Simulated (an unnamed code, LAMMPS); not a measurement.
# A ladder of settings on Mg2+ triflate in dimethyl carbonate and dimethoxyethane at 300 K (230 atoms), part 2 of 4

Aim: see how far forces, energy, pressure and gap of Mg2+ triflate in dimethyl carbonate and dimethoxyethane at 300 K (230 atoms) move when the settings change, and what each change costs. A setting counts as converged where the r.m.s. difference of forces stays under 1 % of the r.m.s. force.

unnamed code; Kohn-Sham DFT, PBE+D3(BJ), PAW (set soft_2), plane waves.

The cell: 53 C, 47 O, 112 H, 4 S, 12 F and 2 Mg. The network of contacts between molecules at the start is that of the classical potential that made the cell. The density was typed from a rule of thumb and may lie off the real one at this temperature. Sampling is at Γ alone, for a cell whose shortest periodic width is 14 Å.

So far. Step 4 (Cutoff 250 eV): Forces differ from the reference by 345 meV/Å r.m.s., 36 % of their size, far over a tolerance of 1 %; the energy by +717 meV/atom, the pressure by +2.0 GPa and the gap by +0.010 eV. The setting is coarser than the default on purpose.

### Step 5. Cutoff 200 eV

The basis is cut, and this run measures the price in accuracy. It goes from 420 to 200 eV.

input.yaml reads:

```yaml
crystal:
  lattice:
    - [13.94215, 0.0, 0.0]
    - [0.0, 13.94215, 0.0]
    - [0.0, 0.0, 13.94215]
  atoms:
    [... the 230 atom lines of step 3 ...]
kpoints:
  mp_grid: { grid: [1, 1, 1] }
hamiltonian:
  xc: pbe
  dispersion: d3bj
scf:
  occupations: { method: fixed }
output:
  forces: true
  stress: true
  populations: true
  dos:
    method: { smearing: { sigma: 0.08 } }
    de: 0.1
    projected: { site_lists: { C: [C], F: [F], H: [H], Mg: [Mg], O: [O] } }
  eigenvalues: true
basis:
  ecutwfc: "200 eV"
```

On the command line:

```bash
> dft run input.yaml --threads 8 --pin off --max-ram 15872MiB --backend cpu --events-out ev --progress --plain --runs-dir out
```

Numbers of over 12 decimals in the logs are rounded to 6 here.

What it wrote:

```text
[...]
Crystal: 230 atoms, lattice volume = 2710.125 Å³
Basis set: ecut = 200 eV, 17365 PW (Γ), exchange–correlation on 144×144×144 points (8 copies of the dense FFT grid, shifted against one another)
Bands: 597, of which v1, the nominal top of the filled ones, is band 367 counted from 1 (366 counted from 0)
Symmetry: 1 space group operations
[...]
k-points: 1
[...]
SCF iter   1: F=—  HF=-58363.649385 eV  |F-HF|=—  |Δ(HF+E_count)|=         —  Δρ=1.04e-1  dr2=1.06e2  ethr=1.77e-3  ⟨swp⟩=4.0  Hψ=2101  notcnv=0  defer=226
[...]
SCF iter  11: F=-58324.016268 eV  HF=-58324.016268 eV  |F-HF|=6.26e-8  |Δ(HF+E_count)|=   3.33e-7  Δρ=1.81e-6  dr2=8.56e-8  ethr=1.36e-11  ⟨swp⟩=17.0  Hψ=3964  notcnv=0
SCF 1 converged in 11 iterations: F = -58324.016268 eV  dr2 = 8.56e-8
[...]
SCF converged after 11 iterations
Free energy (F): -58324.016268 eV
[...]
Internal energy: -58324.016268 eV  (E = F + TS)
E sigma→0 (E₀):  -58324.016268 eV
Fermi energy:    -0.290798 eV
[...]
--- Forces (eV/Å), atoms counted from 1 ---
  atom   1  C      0.59798745    -1.85668307    -1.22913549
  atom   2  O     -1.60828670    -1.78970784    -0.94706862
  atom   3  C      1.37242272     1.00628135     2.29371805
  atom   4  C     -2.13518051    -0.92484353    -1.70827108
  atom   5  O      0.73408590    -0.07865726     2.01216323
  atom   6  C     -0.86772541     1.59637779     0.65311769
  atom   7  H      0.82785033     0.93216278     0.08605663
  atom   8  H     -0.68412788     0.81957261     0.40229027
  atom   9  H     -0.19328371    -0.04053044    -0.21321372
  atom  10  H      0.03165152    -0.14912329    -0.17168330
  atom  11  H      0.57376623     1.15320535     0.34463062
  atom  12  H      0.07607330    -0.37281674    -0.52695370
  atom  13  H      0.13052314    -0.18770254    -0.08132445
  atom  14  H      1.06343148    -0.61218341    -0.35353210
[...]
atom 229  Mg    -0.06955001    -0.93336434    -0.61098222
  atom 230  Mg     0.31325127     0.27614240    -1.19586193
  max |Σ_I F_I| component: 4.09e-4 eV/Å
--- Stress (GPa, compression-positive) ---
        2.601613       0.559824       0.794218
        0.559824       3.455140       0.430614
        0.794218       0.430614       3.616387
  P = ⅓ Tr σ = 3.2244 GPa (32.244 kbar)
--- Band table (eV) ---
[...]
--- Löwdin populations: 230 sites ---
  site symbol       q [e]
     0      C      4.2178
     1      O      6.3684
     2      C      4.0392
[...]
229     Mg      8.3397
  spilling = 0.013599 (of n_electrons = 734.000000)
```

The job ended after 17 s (8 threads of Arm Neoverse V2, shared host; peak memory 1.8 GiB; 2.1 min of CPU time).

Forces differ from the reference by 748 meV/Å r.m.s., 78 % of their size, far over a tolerance of 1 %; the energy by +2461 meV/atom, the pressure by +1.5 GPa and the gap by +0.067 eV. The setting is coarser than the default on purpose.

### Step 6. Functional r2SCAN+D3(BJ) (500 eV)

The meta-GGA r2SCAN uses the kinetic energy density as well as the density and its gradient. Besides, the parameters of the dispersion term change with the functional and the cutoff goes from 420 to 500 eV.

This step: Kohn-Sham DFT, r2SCAN+D3(BJ), PAW (set soft_2), plane waves (unnamed code).

input.yaml, the sections that differ from step 5:

```yaml
hamiltonian:
  xc: r2scan
  dispersion: d3bj
output:
  forces: true
  stress: true
  populations: true
  dos:
    method: { smearing: { sigma: 0.1 } }
    de: 0.1
    projected: { site_lists: { C: [C], F: [F], H: [H], Mg: [Mg], O: [O] } }
  eigenvalues: true
# crystal, kpoints, scf: as in step 5
# basis: removed
```

What it wrote:

```text
Warning: the engine holds no damping parameters fitted to this dispersion correction and functional, so the run takes those fitted to r2scan beside the three-body term, which d3bj leaves out (hamiltonian.dispersion, under Limitations)
[...]
Crystal: 230 atoms, lattice volume = 2710.125 Å³
Basis set: ecut = 500 eV, 68891 PW (Γ), exchange–correlation on 432×432×432 points (64 copies of the dense FFT grid, shifted against one another)
Bands: 597, of which v1, the nominal top of the filled ones, is band 367 counted from 1 (366 counted from 0)
Symmetry: 1 space group operations
[...]
k-points: 1
[...]
SCF iter   1: F=—  HF=-59021.816678 eV  |F-HF|=—  |Δ(HF+E_count)|=         —  Δρ=8.63e-3  dr2=2.28e0  dr2_τ=1.74e1  ethr=1.77e-3  ⟨swp⟩=4.0  Hψ=2245  notcnv=0  defer=227
[...]
SCF iter  10: F=—  HF=-59019.522867 eV  |F-HF|=—  |Δ(HF+E_count)|=   3.86e-6  Δρ=3.80e-6  dr2=4.28e-7  dr2_τ=5.17e-8  ethr=3.39e-10  ⟨swp⟩=2.0  Hψ=733  notcnv=0  defer=228
SCF iter  11: F=-59019.522868 eV  HF=-59019.522868 eV  |F-HF|=1.88e-7  |Δ(HF+E_count)|=   9.50e-7  Δρ=1.23e-6  dr2=5.23e-8  dr2_τ=5.61e-9  ethr=1.36e-11  ⟨swp⟩=17.0  Hψ=4396  notcnv=0
SCF 1 converged in 11 iterations: F = -59019.522868 eV  dr2 = 5.23e-8
[...]
SCF converged after 11 iterations
Free energy (F): -59019.522868 eV
[...]
Internal energy: -59019.522868 eV  (E = F + TS)
E sigma→0 (E₀):  -59019.522868 eV
Fermi energy:    -0.795364 eV
[...]
Σ components = -59019.522868   (vs F -59019.522868, Δ=0.00e0)
--- Forces (eV/Å), atoms counted from 1 ---
  atom   1  C     -1.09924401    -1.27472712    -0.51887496
  atom   2  O      0.60381022    -2.06832161    -0.73799997
  atom   3  C      0.19305620     0.84547287     2.15960570
  atom   4  C     -1.23304631    -0.28080870    -1.33727253
[...]
atom 230  Mg     0.15455877     0.30597606    -0.91878679
  max |Σ_I F_I| component: 1.66e-4 eV/Å
--- Stress (GPa, compression-positive) ---
       -0.512585       0.648710       0.477418
        0.648711       0.098629      -0.061423
        0.477416      -0.061423      -0.363793
  P = ⅓ Tr σ = -0.2592 GPa (-2.592 kbar)
--- Band table (eV) ---
[...]
--- Löwdin populations: 230 sites ---
  site symbol       q [e]
     0      C      4.2200
     1      O      6.3481
     2      C      4.0444
[...]
229     Mg      8.3640
  spilling = 0.014392 (of n_electrons = 734.000000)
```

Run time: 77 s. Hardware: 8 threads; peak memory 8.7 GiB.

Notices of the run: dispersion damping borrowed.

Forces differ from the reference by 201 meV/Å r.m.s., 21 % of their size; the pressure by -2.0 GPa and the gap by +0.58 eV. It took 77 s and 11 cycles; the reference's time can't be set against it, since the two runs asked for unlike analyses.

### Step 7. Support functions low

With localised support functions most steps grow linearly with size, though the diagonalisation grows faster unless the density matrix is cut; this run measures error and cost at this size.

This step: Kohn-Sham DFT, PBE+D3(BJ), PAW (set soft_2), localised support functions (low) (unnamed code).

input.yaml, the sections that differ from step 6:

```yaml
hamiltonian:
  xc: pbe
  dispersion: d3bj
scf:
  occupations: { method: fixed }
  eigensolver: { kind: { support_functions: { accuracy: low } } }
  max_iter: 150
output:
  forces: true
  stress: true
  populations: true
  dos:
    method: { smearing: { sigma: 0.08 } }
    de: 0.1
    projected: { site_lists: { C: [C], F: [F], H: [H], Mg: [Mg], O: [O] } }
  eigenvalues: true
# crystal, kpoints: as in step 6
```

What it wrote:

```text
Warning: scf.eigensolver.kind.support_functions: disabling space-group detection — the functions' gradient is summed over unrotated k-points, so no spatial operation reduces the k-mesh or symmetrises the density; time reversal is kept, so that k and −k are solved as one point where they differ and the mesh holds both, and exact exchange and, on two spinor components, a DFT+U term hold to it where the run has them: [...]
settings of this run that can trade accuracy for cost: scf.eigensolver.kind.support_functions; scf.eigensolver.kind.support_functions.accuracy: low [...]
[...]
Crystal: 230 atoms, lattice volume = 2710.125 Å³
Basis set: ecut = 420 eV, 52923 PW (Γ), exchange–correlation on 240×240×240 points (8 copies of the dense FFT grid, shifted against one another)
Bands: 441, of which v1, the nominal top of the filled ones, is band 367 counted from 1 (366 counted from 0)
Symmetry: 1 space group operations
k-points: 1
[...]
SCF iter   1: F=—  HF=-59043.741386 eV  |F-HF|=—  |Δ(HF+E_count)|=         —  Δρ=1.85e-1  dr2=2.03e3  ethr=1.00e-1
[...]
SCF iter  14: F=—  HF=-58891.146916 eV  |F-HF|=—  |Δ(HF+E_count)|=   4.32e-3  Δρ=3.58e-5  dr2=8.25e-5  ethr=4.29e-8  κ⁻¹=7.1e-5(r=7)
SCF iter  15: F=-58891.150480 eV  HF=-58891.150495 eV  |F-HF|=1.52e-5  |Δ(HF+E_count)|=   3.58e-3  Δρ=2.02e-5  dr2=2.57e-5  ethr=1.12e-8
SCF 1 converged in 15 iterations: F = -58891.198275 eV  dr2 = 2.57e-5
[...]
output.dos: on the support functions the solved levels are converged up to 6.202 eV from the Fermi level, so that the curves end at 5.722 eV, below the run's highest bands: a larger scf.n_extra_bands or scf.max_iter (beside forces or a stress its default or more) can extend them
SCF converged after 15 iterations
Stability not checked: this state was not tested for a lower state beside it, because the mixer in use, unlike msr1, does not test its closes by its own steps (another_mixer; see scf.mixing.algorithm and scf.lower_state_search)
Free energy (F): -58891.198275 eV
[...]
Internal energy: -58891.198275 eV  (E = F + TS)
E sigma→0 (E₀):  -58891.198275 eV
Fermi energy:    -0.418618 eV
[...]
Σ components = -58891.198275   (vs F -58891.198275, Δ=0.00e0)
--- Forces (eV/Å), atoms counted from 1 ---
  atom   1  C     -1.18259228    -1.23526590    -0.36791767
  atom   2  O      0.41325161    -2.07774079    -0.90056226
  atom   3  C      0.03777818     0.76713701     2.15281644
  atom   4  C     -1.02825405    -0.28027492    -1.32368901
[...]
atom 230  Mg     0.16937760     0.32353253    -0.94404978
  max |Σ_I F_I| component: 1.07e-2 eV/Å
--- Stress (GPa, compression-positive) ---
        1.561102       0.619728       0.528470
        0.619729       2.091094       0.030759
        0.528470       0.030760       1.464534
  P = ⅓ Tr σ = 1.7056 GPa (17.056 kbar)
--- Band table (eV) ---
[...]
--- Löwdin populations: 230 sites ---
  site symbol       q [e]
     0      C      4.2366
     1      O      6.3279
     2      C      4.0614
[...]
229     Mg      8.3817
  spilling = 0.014276 (of n_electrons = 734.000000)
[...]
```

Wall time 2.3 min (8 threads); peak memory 6.9 GiB; 18 min of CPU time.

The program notes that the band table was not solved further than the SCF left it and it switched symmetry off.

Keys that differ from the reference: support_functions.accuracy = "low" and scf.max_iter = 150.

Forces differ from the reference by 5.7 meV/Å r.m.s., 0.59 % of their size, within a tolerance of 1 %; the energy by -4.7 meV/atom and the pressure by -0.028 GPa. It took 2.3 min and 15 cycles; the reference's time can't be set against it, since the two runs asked for unlike analyses.

### Step 8. RPW86 exchange with PBE correlation+rVV10

The model changes to rPW86 exchange with PBE correlation+rVV10: the semilocal functional is swapped along with the treatment of dispersion, so the differences belong to both.

This step: Kohn-Sham DFT, rPW86 exchange with PBE correlation+rVV10, PAW (set soft_2), plane waves (unnamed code).

input.yaml, the sections that differ from step 7:

```yaml
hamiltonian:
  xc: { exchange: rpw86, correlation: pbe }
  dispersion: rvv10
scf:
  occupations: { method: fixed }
# crystal, kpoints, output: as in step 7
```

What it wrote:

```text
[...]
Crystal: 230 atoms, lattice volume = 2710.125 Å³
Basis set: ecut = 420 eV, 52923 PW (Γ), exchange–correlation on 216×216×216 points (8 copies of the dense FFT grid, shifted against one another)
Bands: 597, of which v1, the nominal top of the filled ones, is band 367 counted from 1 (366 counted from 0)
Symmetry: 1 space group operations
[...]
k-points: 1
[... 7 lines on functional and potentials left out ...]
rVV10 density: all electrons in the spheres
[...]
SCF iter   1: F=—  HF=-59427.287832 eV  |F-HF|=—  |Δ(HF+E_count)|=         —  Δρ=8.60e-3  dr2=1.65e0  ethr=1.77e-3  ⟨swp⟩=4.0  Hψ=2240  notcnv=0  defer=227
[...]
SCF iter  10: F=—  HF=-59426.739651 eV  |F-HF|=—  |Δ(HF+E_count)|=   4.65e-6  Δρ=4.88e-6  dr2=6.52e-7  ethr=2.43e-10  ⟨swp⟩=2.0  Hψ=732  notcnv=0  defer=227
SCF iter  11: F=-59426.739652 eV  HF=-59426.739652 eV  |F-HF|=2.89e-7  |Δ(HF+E_count)|=   9.94e-7  Δρ=1.28e-6  dr2=5.87e-8  ethr=1.36e-11  ⟨swp⟩=16.0  Hψ=4611  notcnv=0
SCF 1 converged in 11 iterations: F = -59426.739652 eV  dr2 = 5.87e-8
[...]
SCF converged after 11 iterations
Free energy (F): -59426.739652 eV
[...]
Internal energy: -59426.739652 eV  (E = F + TS)
E sigma→0 (E₀):  -59426.739652 eV
Fermi energy:    -0.554504 eV
[...]
Σ components = -59426.739652   (vs F -59426.739652, Δ=0.00e0)
--- Forces (eV/Å), atoms counted from 1 ---
  atom   1  C     -0.91550840    -1.37454740    -0.57594837
  atom   2  O      0.12937784    -2.09369088    -1.00455878
  atom   3  C      0.15310132     0.91963682     2.35340078
  atom   4  C     -1.19333587    -0.50563913    -1.44986491
[...]
atom 230  Mg     0.15006473     0.33649557    -0.93890399
  max |Σ_I F_I| component: 1.99e-4 eV/Å
--- Stress (GPa, compression-positive) ---
        2.237967       0.625295       0.638235
        0.625294       2.816288       0.192731
        0.638233       0.192732       2.080977
  P = ⅓ Tr σ = 2.3784 GPa (23.784 kbar)
--- Band table (eV) ---
[...]
--- Löwdin populations: 230 sites ---
  site symbol       q [e]
     0      C      4.2211
     1      O      6.3306
     2      C      4.0481
[...]
229     Mg      8.3876
  spilling = 0.014236 (of n_electrons = 734.000000)
```

It took 49 s on 8 threads; peak memory 5.1 GiB.

Keys that differ from the reference: hamiltonian.dispersion = "rvv10", hamiltonian.xc removed, hamiltonian.xc.correlation = "pbe" and hamiltonian.xc.exchange = "rpw86".

Forces differ from the reference by 137 meV/Å r.m.s., 14 % of their size; the pressure by +0.65 GPa and the gap by -0.028 eV.

(Continued in part 3 of 4.)

[Logs are printed without paths, hosts, clocks, repeated set-up lines and the standing remarks that a program may print on its own settings, such as how far it seeks lower states.]

[Hosts, paths, dates, database ids (printed as entryN), source tags and the programs' standing remarks are cut or masked in the printed files.]
